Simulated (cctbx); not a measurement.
# LuMg14Be: as given, inverted or twinned?

Space group P-6m2 (no. 187), a = 6.4290 Å, b = 6.4290 Å, c = 9.9520 Å, α = 90.00°, β = 90.00°, γ = 120.00°.

```
atom  mult.       x       y       z  Ueq (Å²)
 Lu1      1       0       0     1/2    0.0053
 Mg1      2     2/3     1/3  0.7400    0.0172
 Mg2      6  0.6712  0.8356  0.7699    0.0087
 Mg3      3  0.4963  0.5037     1/2    0.0063
 Mg4      3  0.4995  0.5005       0    0.0125
 Be1      1       0       0       0    0.0127
```

The model was made for the exercise: a known structure type with other elements put in, its volume estimated, not relaxed; displacement parameters are assumed.

Data sets are simulated with cctbx and refined with Bijvoet mates kept apart; Flack x is then fitted as the share of an inverted twin with the atoms fixed, Hooft y from the Bijvoet differences. The group is acentric but holds improper operations, so there is an absolute structure (orientation) and no hand.

Untwinned crystal. What Flack and Hooft values should come out?

| λ (Å) | extinction (unmodelled) | d min (Å) | top counts | error (%) | model | R1 | Flack x | s.u. | Hooft y | s.u. | pairs |
| --- | --- | --- | --- | --- | --- | --- | --- | --- | --- | --- | --- |
| 0.71073 | 0.3 | 0.77 | 70000 | 1.5 | as given | 0.0063 | 0.006 | 0.008 | 0.005 | 0.005 | 160 |
| 0.71073 | 0.3 | 0.77 | 70000 | 1.5 | inverted | 0.0302 | 0.925 | 0.019 | 0.944 | 0.006 | 160 |
| 1.54184 | 0.3 | 0.83 | 40000 | 3 | as given | 0.0090 | 0.009 | 0.014 | 0.002 | 0.011 | 130 |

With Mo Kα, x is within 3 s.u. of 0, so the absolute structure is right. With Cu Kα, x is within 3 s.u. of 0, so the absolute structure is right. Inverting the model turns x into about 1 − x.

A further crystal gives:

```
  λ (Å)  extinction (unmodelled)  d min (Å)  top counts  error (%)     model      R1  Flack x   s.u.  Hooft y   s.u.  pairs
0.71073                        0        0.8       40000        1.5  as given  0.0099    0.293  0.009    0.296  0.007    142
```

**Question.** What is it?

It was simulated as an inversion twin with a fraction 0.3 of the inverted domain. Flack x is over 3 s.u. from both 0 and 1 and reads that fraction.

Wall times in the study that this comes from, which may hold more runs than are used here (cctbx, LuMg14Be), all on 1 thread of Arm Neoverse N1, shared host:

| run | runs | wall time |
| --- | --- | --- |
| simulated reflections | 3 | 0.35 to 0.37 s each |
| refinement | 3 | 0.53 to 0.55 s each |
| refinement (altered settings) | 1 | 0.54 s |

[Logs are printed without paths, hosts, clocks, repeated set-up lines and the standing remarks that a program may print on its own settings, such as how far it seeks lower states.]
